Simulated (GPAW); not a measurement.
# 2H-CrSSe monolayer: dipole along the normal against field, fitted and tested on a withheld row

System: 2H-CrSSe monolayer, 1 Se, 1 Cr and 1 S in the cell. Cell as run: a = 3.129, b = 3.129, c = 17.048 Å, angles 90.0, 90.0, 120.0°, 3 atoms. From the study “Screening of a field by 2H-CrSSe monolayer”.

Method: GPAW, PAW setups; layer in a repeated cell with vacuum, relaxation of atoms and in-plane cell; induced dipole against applied field (GPAW 26.7.0). Settings shared by all rows: cutoff 400 eV. The levels nearest the Fermi level on the mesh lie 0.824 eV apart, so the slab is gapped there: the smearing puts the Fermi level inside the gap, and from either face the ionisation energy is the work function plus 0.44 eV. Both are Kohn-Sham levels on the mesh, and semilocal gaps are too small, so the affinity tends to come out too large and the ionisation energy too small. The relaxation of atoms and cell ran in a fully periodic cell without the dipole layer, so the atoms of this polar layer felt a small spurious field. The runs had no spin polarisation, so a magnetic state, which thin layers of d-metal atoms can have, wasn't tested.

The table, with one value held back:

| field (V/Å) | dipole along the normal (e·Å) |
| --- | --- |
| -0.2 | -0.0881 |
| -0.1 | -0.0635 |
| -0.05 | -0.0512 |
| 0 | ? |
| 0.05 | -0.0265 |
| 0.1 | -0.0142 |
| 0.2 | 0.0104 |
| 0.3 | 0.0351 |

**Question.** Fit the rows given and predict the dipole along the normal at field = 0 V/Å.

**Law.** In a weak field the induced dipole is proportional to the field, so the points should lie on a straight line whose intercept is the permanent dipole. In symbols, p = c0 + c1 F, with dipole along the normal in e·Å.

**Fit.** Least squares on 7 rows: the means are 0.0428571 for F and -0.0282857 for the value; the sums about the means are Sxx = 0.182143 and Sxy = 0.0448807. So c1 = Sxy/Sxx = 0.246404 and c0 = -0.0282857 − c1 × 0.0428571 = -0.038846.

```csv
field (V/Å),computed,fit,computed − fit
-0.2,-0.0881,-0.08813,0.00003
-0.1,-0.0635,-0.06349,-0.00001
-0.05,-0.0512,-0.05117,-0.00003
0.05,-0.0265,-0.02653,0.00003
0.1,-0.0142,-0.01421,0.00001
0.2,0.0104,0.01043,-0.00003
0.3,0.0351,0.03508,0.00002
```

The slope, 0.246 e Å²/V, is the response of the cell; times 14.40 eV Å it is a polarisability volume α of 3.55 Å³. Over the cell's area of 8.477 Å², 4πα/A = 5.26 Å, which in a slab model is d (1 − 1/ε).

**Prediction.** At field = 0 V/Å the law predicts -0.03885 e·Å. The computed value is -0.0387 e·Å, 0.00015 above the prediction (0.4 % of it). The row lies between fitted rows, so this is an interpolation. The miss is 5.7 times the rms residual of the fit, 0.00003.

Wall times in the study that this comes from, which may hold more runs than are used here (GPAW, whole script, PBE, CrSeS, 3 atoms, k-mesh 12×12, cutoff 400 eV): 8 runs, 9.7 to 31 s each, on 1 thread of AMD EPYC 9R14 (Zen 4), shared host.

[Logs are printed without paths, hosts, clocks, repeated set-up lines and the standing remarks that a program may print on its own settings, such as how far it seeks lower states.]

[Hosts, paths, dates, database ids (printed as entryN), source tags and the programs' standing remarks are cut or masked in the printed files.]
